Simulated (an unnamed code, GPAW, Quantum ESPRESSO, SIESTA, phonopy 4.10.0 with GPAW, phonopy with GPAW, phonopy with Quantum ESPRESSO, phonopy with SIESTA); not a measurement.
# TlGeH3 (Pm-3m): frozen phonons in the unit cell, part 2 of 3

Aim: the zone-centre modes of TlGeH3 (Pm-3m) from the forces on displaced atoms, in more than one program.

Quantum ESPRESSO 7.5; DFT LDA, scalar-relativistic, plane waves, PseudoDojo norm-conserving pseudopotentials (first level; the others are named where they enter).

So far, highest optical zone-centre mode (no LO-TO term) (cm⁻¹): step 5 (force constants by phonopy, Quantum ESPRESSO LDA (own cell)) 584.

The structure was built from a prototype and need not be the compound's stable phase.

## 7. Forces on displaced atoms, GPAW LDA (own cell)

Level of this step: DFT LDA, scalar-relativistic, plane waves, GPAW PAW setups (GPAW).

Contents of forces.py:

```python
import os
import numpy as np
from ase.io import read, write
from gpaw import GPAW, PW, FermiDirac
from glob import glob
from ase.parallel import parprint, world

def calculator(label):
    return GPAW(mode=PW(650), xc='LDA', kpts={'size': (10, 10, 10), 'gamma': True}, occupations=FermiDirac(0.1),
                convergence={'forces': 1e-4, 'density': 1e-7}, maxiter=200, txt=label + '.txt')

forces = []
for name in sorted(glob('POSCAR-*')):
    atoms = read(name, format='vasp')
    atoms.calc = calculator(name.replace('POSCAR', 'disp'))
    forces.append(atoms.get_forces())
    parprint(name, 'energy', round(atoms.get_potential_energy(), 6), 'eV  largest force', round(float(abs(forces[-1]).max()), 5), 'eV/A', flush=True)
if world.rank == 0:
    np.save('forces.npy', np.array(forces))
```

Contents of POSCAR:

```
Tl Ge H 
 1.0000000000000000
     3.8931942999999993    0.0000000000000000    0.0000000000000000
     0.0000000000000000    3.8931942999999993    0.0000000000000000
     0.0000000000000000    0.0000000000000000    3.8931942999999993
 Tl  Ge  H  
   1   1   3
Direct
  0.0000000000000000  0.0000000000000000  0.0000000000000000
  0.4999999999999999  0.4999999999999999  0.4999999999999999
  0.4999999999999999  0.4999999999999999  0.0000000000000000
  0.4999999999999999  0.0000000000000000  0.4999999999999999
  0.0000000000000000  0.4999999999999999  0.4999999999999999
```

Contents of displace.py:

```python
import phonopy
from phonopy.interface.calculator import read_crystal_structure, write_supercells_with_displacements

cell, info = read_crystal_structure('POSCAR', interface_mode='vasp')
ph = phonopy.Phonopy(cell, supercell_matrix=[1, 1, 1], primitive_matrix='P')
ph.generate_displacements(distance=0.01)
write_supercells_with_displacements('vasp', ph.supercell, ph.supercells_with_displacements)
ph.save('phonopy_disp.yaml')
print(len(ph.supercells_with_displacements), 'displaced supercells of', len(ph.supercell), 'atoms')
```

On the command line:

```console
> python displace.py
> mpirun -n 4 gpaw python forces.py
```

Log:

```text
POSCAR-001 energy -17.102911 eV  largest force 0.01782 eV/A
POSCAR-002 energy -17.103027 eV  largest force 0.03584 eV/A
POSCAR-003 energy -17.103056 eV  largest force 0.02537 eV/A
```

Numbers from this step:

```
net force left over, by displaced cell : 0, 0, 0 eV/Å
```

The largest force components lie between 0.018 and 0.036 eV/Å. The forces are taken at 650 eV, well under the cutoff of the relaxation, so they carry a larger basis error.

## 8. From forces to phonons, GPAW LDA (own cell)

Contents of phonons.py:

```python
import numpy as np
import phonopy

ph = phonopy.load('phonopy_disp.yaml', produce_fc=False, is_nac=False)
f = np.load('forces.npy')
ph.forces = f - f.mean(axis=1, keepdims=True)
ph.produce_force_constants()
ph.symmetrize_force_constants()
ph.run_qpoints([[0, 0, 0]])
print('THz', np.round(ph.qpoints.frequencies[0], 3))
ph.set_irreps([0, 0, 0], degeneracy_tolerance=0.05)
ph.show_irreps()
```

On the command line:

```console
> python phonons.py
```

Log:

```text
THz [-29.049 -29.049 -29.049  -0.     -0.      0.      2.767   2.767   2.767
  16.525  16.525  16.525  17.061  17.061  17.061]

-------------------------------
  Irreducible representations
-------------------------------
q-point: [0. 0. 0.]
Point group: m-3m
Point group at q-point: m-3m

Original rotation matrices:

     1         2         3         4         5         6
 --------  --------  --------  --------  --------  --------
  1  0  0  -1  0  0   0 -1  0   0  1  0  -1  0  0   1  0  0
  0  1  0   0 -1  0   1  0  0  -1  0  0   0 -1  0   0  1  0
  0  0  1   0  0 -1   0  0  1   0  0 -1   0  0  1   0  0 -1

     7         8         9        10        11        12
 --------  --------  --------  --------  --------  --------
  0  1  0   0 -1  0   1  0  0  -1  0  0   0 -1  0   0  1  0
 -1  0  0   1  0  0   0 -1  0   0  1  0  -1  0  0   1  0  0
  0  0  1   0  0 -1   0  0 -1   0  0  1   0  0 -1   0  0  1

    13        14        15        16        17        18
 --------  --------  --------  --------  --------  --------
 -1  0  0   1  0  0   0  1  0   0 -1  0   0  0  1   0  0 -1
  0  1  0   0 -1  0   1  0  0  -1  0  0   1  0  0  -1  0  0
  0  0 -1   0  0  1   0  0 -1   0  0  1   0  1  0   0 -1  0

    19        20        21        22        23        24
 --------  --------  --------  --------  --------  --------
  0  0  1   0  0 -1   0  0  1   0  0 -1   0  0  1   0  0 -1
  0 -1  0   0  1  0  -1  0  0   1  0  0   0  1  0   0 -1  0
  1  0  0  -1  0  0   0 -1  0   0  1  0  -1  0  0   1  0  0

    25        26        27        28        29        30
 --------  --------  --------  --------  --------  --------
  0  0 -1   0  0  1   0  0 -1   0  0  1   0  0 -1   0  0  1
  1  0  0  -1  0  0   0 -1  0   0  1  0  -1  0  0   1  0  0
  0 -1  0   0  1  0  -1  0  0   1  0  0   0  1  0   0 -1  0

    31        32        33        34        35        36
 --------  --------  --------  --------  --------  --------
  0  0 -1   0  0  1   0  1  0   0 -1  0   1  0  0  -1  0  0
[...]
37        38        39        40        41        42
 --------  --------  --------  --------  --------  --------
[...]
43        44        45        46        47        48
 --------  --------  --------  --------  --------  --------
[...]
Transformation matrix:

 1.000  0.000  0.000
 0.000  1.000  0.000
 0.000  0.000  1.000

Rotation matrices after transformation matrix:

     E         i        C4        S4       C4^2       sgh
 --------  --------  --------  --------  --------  --------
[...]
C4        S4       C4^2       sgh       C2        sgd
 --------  --------  --------  --------  --------  --------
[...]
C4^2       sgh       C2        sgd       C3        S6
 --------  --------  --------  --------  --------  --------
[...]
C2        sgd       C3        S6        C4        S4
 --------  --------  --------  --------  --------  --------
[...]
C3        S6        C2        sgd       C3        S6
 --------  --------  --------  --------  --------  --------
[...]
C4        S4        C3        S6        C4        S4
 --------  --------  --------  --------  --------  --------
[...]
0  1  0   0 -1  0   0  0  1   0  0 -1   0  0  1   0  0 -1
  1  0  0  -1  0  0   1  0  0  -1  0  0   0 -1  0   0  1  0

    C3        S6        C2        sgd       C3        S6
 --------  --------  --------  --------  --------  --------
  0 -1  0   0  1  0  -1  0  0   1  0  0   0 -1  0   0  1  0
  0  0  1   0  0 -1   0  0  1   0  0 -1   0  0 -1   0  0  1
 -1  0  0   1  0  0   0  1  0   0 -1  0   1  0  0  -1  0  0

    C2        sgd       C3        S6        C4        S4
 --------  --------  --------  --------  --------  --------
 -1  0  0   1  0  0   0  1  0   0 -1  0   1  0  0  -1  0  0
  0  0 -1   0  0  1   0  0 -1   0  0  1   0  0 -1   0  0  1
  0 -1  0   0  1  0  -1  0  0   1  0  0   0  1  0   0 -1  0

Character table:

  1 ( -29.049): T1u
    ( 3,   0.0) ( 3, 180.0) ( 1,   0.0) ( 1, 180.0) ( 1, 180.0) ( 1,   0.0)
    ( 1,   0.0) ( 1, 180.0) ( 1, 180.0) ( 1,   0.0) ( 1, 180.0) ( 1,   0.0)
    ( 1, 180.0) ( 1,   0.0) ( 1, 180.0) ( 1,   0.0) ( 0,   0.0) ( 0,   0.0)
    ( 1, 180.0) ( 1,   0.0) ( 0,   0.0) ( 0,   0.0) ( 1,   0.0) ( 1, 180.0)
    ( 0,   0.0) ( 0,   0.0) ( 1, 180.0) ( 1,   0.0) ( 0,   0.0) ( 0,   0.0)
    ( 1,   0.0) ( 1, 180.0) ( 0,   0.0) ( 0,   0.0) ( 1,   0.0) ( 1, 180.0)
    ( 0,   0.0) ( 0,   0.0) ( 1, 180.0) ( 1,   0.0) ( 0,   0.0) ( 0,   0.0)
    ( 1, 180.0) ( 1,   0.0) ( 0,   0.0) ( 0,   0.0) ( 1,   0.0) ( 1, 180.0)

  4 (  -0.000): T1u
    ( 3,   0.0) ( 3, 180.0) ( 1,   0.0) ( 1, 180.0) ( 1, 180.0) ( 1,   0.0)
    ( 1,   0.0) ( 1, 180.0) ( 1, 180.0) ( 1,   0.0) ( 1, 180.0) ( 1,   0.0)
    ( 1, 180.0) ( 1,   0.0) ( 1, 180.0) ( 1,   0.0) ( 0,   0.0) ( 0,   0.0)
    ( 1, 180.0) ( 1,   0.0) ( 0,   0.0) ( 0,   0.0) ( 1,   0.0) ( 1, 180.0)
    ( 0,   0.0) ( 0,   0.0) ( 1, 180.0) ( 1,   0.0) ( 0,   0.0) ( 0,   0.0)
    ( 1,   0.0) ( 1, 180.0) ( 0,   0.0) ( 0,   0.0) ( 1,   0.0) ( 1, 180.0)
    ( 0,   0.0) ( 0,   0.0) ( 1, 180.0) ( 1,   0.0) ( 0,   0.0) ( 0,   0.0)
    ( 1, 180.0) ( 1,   0.0) ( 0,   0.0) ( 0,   0.0) ( 1,   0.0) ( 1, 180.0)

  7 (   2.767): T1u
[...]
10 (  16.525): T1u
[...]
13 (  17.061): T2u
    ( 3,   0.0) ( 3, 180.0) ( 1, 180.0) ( 1,   0.0) ( 1, 180.0) ( 1,   0.0)
    ( 1, 180.0) ( 1,   0.0) ( 1, 180.0) ( 1,   0.0) ( 1,   0.0) ( 1, 180.0)
    ( 1, 180.0) ( 1,   0.0) ( 1,   0.0) ( 1, 180.0) ( 0,   0.0) ( 0,   0.0)
    ( 1,   0.0) ( 1, 180.0) ( 0,   0.0) ( 0,   0.0) ( 1, 180.0) ( 1,   0.0)
    ( 0,   0.0) ( 0,   0.0) ( 1,   0.0) ( 1, 180.0) ( 0,   0.0) ( 0,   0.0)
    ( 1, 180.0) ( 1,   0.0) ( 0,   0.0) ( 0,   0.0) ( 1, 180.0) ( 1,   0.0)
    ( 0,   0.0) ( 0,   0.0) ( 1,   0.0) ( 1, 180.0) ( 0,   0.0) ( 0,   0.0)
    ( 1,   0.0) ( 1, 180.0) ( 0,   0.0) ( 0,   0.0) ( 1, 180.0) ( 1,   0.0)
```

Numbers from this step:

* highest optical zone-centre mode (no LO-TO term): 569.1 cm⁻¹
* lowest optical zone-centre mode: -969.0 cm⁻¹

No LO-TO term; unit eigenvectors of the mass-weighted matrix. The modes at Γ (shares of kinetic energy by element, %) (negative means imaginary):

```
mode  frequency (cm⁻¹)  symmetry  Tl %  Ge %  H %
   1            -969.0       T1u     0     1   99
   2            -969.0       T1u     0     1   99
   3            -969.0       T1u     0     1   99
   4               0.0       T1u    73    26    1
   5               0.0       T1u    73    26    1
   6               0.0       T1u    73    26    1
   7              92.3       T1u    27    71    2
   8              92.3       T1u    27    71    2
   9              92.3       T1u    27    71    2
  10             551.2       T1u     0     2   98
  11             551.2       T1u     0     2   98
  12             551.2       T1u     0     2   98
  13             569.1       T2u     0     0  100
  14             569.1       T2u     0     0  100
  15             569.1       T2u     0     0  100
```

The highest optical mode goes from 584 cm⁻¹ in the first level to 569 cm⁻¹, in a cell 0.2 % larger, which alone would push it that way.

## 9. Side by side: Quantum ESPRESSO LDA PseudoDojo 70 (own cell) and GPAW LDA 650 (own cell)

Both runs label their modes, so like is set beside like.

Worked out from the results:

```
root-mean-square difference : 24.74 cm⁻¹
largest difference          : 45.57 cm⁻¹
```

Optical modes, paired by symmetry label. Frequencies side by side, by row:

```
q (reciprocal lattice)  mode  Quantum ESPRESSO LDA PseudoDojo 70 (own cell) (cm⁻¹)  GPAW LDA 650 (own cell) (cm⁻¹)
                 0 0 0     1                                                 -1015                            -969
                 0 0 0     2                                                 -1015                            -969
                 0 0 0     3                                                 -1015                            -969
                 0 0 0     7                                                 96.09                           92.28
                 0 0 0     8                                                 96.09                           92.28
                 0 0 0     9                                                 96.09                           92.28
                 0 0 0    10                                                 562.3                           551.2
                 0 0 0    11                                                 562.3                           551.2
                 0 0 0    12                                                 562.3                           551.2
                 0 0 0    13                                                 584.4                           569.1
                 0 0 0    14                                                 584.4                           569.1
                 0 0 0    15                                                 584.4                           569.1
```

The largest difference on the solved modes is 45.6 cm⁻¹, 4.5 % of the first level's largest frequency in size, on a mode that goes from 1015i to 969i cm⁻¹.

## 10. Displaced cells, SIESTA LDA SZP

Strictly confined atomic orbitals (SZP) keep the basis small; forces then carry an error of the basis and a ripple from the real-space grid.

This step: DFT LDA, numerical atomic orbitals (SZP), PseudoDojo norm-conserving pseudopotentials converted to PSML (SIESTA 5.4.2).

Contents of forces.py:

```python
import os
import numpy as np
from ase.io import read, write
from ase.units import Rydberg
from ase.calculators.siesta import Siesta
from ase.calculators.siesta.parameters import Species
from glob import glob

def calculator(label):
    return Siesta(label='siesta', directory=label, command='mpirun -n 4 siesta < PREFIX.fdf > PREFIX.out', xc='PW92', basis_set='SZP',
                  energy_shift=0.02 * Rydberg, mesh_cutoff=800 * Rydberg, spin='non-polarized', pseudo_path=os.path.abspath('pseudo'), symlink_pseudos=True,
                  species=[Species(symbol=e, basis_set='SZP', pseudopotential=e + '.psml') for e in ['Tl', 'Ge', 'H']],
                  fdf_arguments={'kgrid.MonkhorstPack': ['10 0 0 0.0', '0 10 0 0.0', '0 0 10 0.0'], 'SCF.DM.Tolerance': 1e-6, 'MaxSCFIterations': 200, 'SCF.MustConverge': True,
                                 'ElectronicTemperature': '0.1 eV', 'SCF.Mixer.Weight': 0.2, 'SCF.Mixer.History': 8, 'Diag.ParallelOverK': True,
                                 'Grid.CellSampling': ['0.5 0.5 0.0', '0.5 0.0 0.5', '0.0 0.5 0.5']})

forces = []
for name in sorted(glob('POSCAR-*')):
    atoms = read(name, format='vasp')
    atoms.calc = calculator(name.replace('POSCAR', 'disp'))
    forces.append(atoms.get_forces())
    print(name, 'energy', round(atoms.get_potential_energy(), 6), 'eV  largest force', round(float(abs(forces[-1]).max()), 5), 'eV/A', flush=True)
np.save('forces.npy', np.array(forces))
```

Contents of POSCAR:

```
Tl Ge H 
 1.0000000000000000
     3.8900829999999993    0.0000000000000000    0.0000000000000000
     0.0000000000000000    3.8900829999999993    0.0000000000000000
     0.0000000000000000    0.0000000000000000    3.8900829999999993
 Tl  Ge  H  
   1   1   3
Direct
  0.0000000000000000  0.0000000000000000  0.0000000000000000
  0.5000000000000000  0.5000000000000000  0.5000000000000000
  0.5000000000000000  0.5000000000000000  0.0000000000000000
  0.5000000000000000  0.0000000000000000  0.5000000000000000
  0.0000000000000000  0.5000000000000000  0.5000000000000000
```

displace.py is that of step 7.

On the command line:

```console
> python displace.py
> python forces.py
```

Log:

```text
POSCAR-001 energy -4120.224565 eV  largest force 0.02057 eV/A
POSCAR-002 energy -4120.224709 eV  largest force 0.03463 eV/A
POSCAR-003 energy -4120.224738 eV  largest force 0.0246 eV/A
```

Worked out from the results:

```yaml
net_force_left_over_by_displaced_cell: 3.10e-4, 1.10e-4, 4.00e-5 eV/Å
```

The largest force components lie between 0.021 and 0.035 eV/Å.

(Continued in part 3 of 3.)

[Host names and launcher messages were left out of these logs when they were recorded.]

[Logs are printed without paths, hosts, clocks, repeated set-up lines and the standing remarks that a program may print on its own settings, such as how far it seeks lower states.]

[Hosts, paths, dates, database ids (printed as entryN), source tags and the programs' standing remarks are cut or masked in the printed files.]
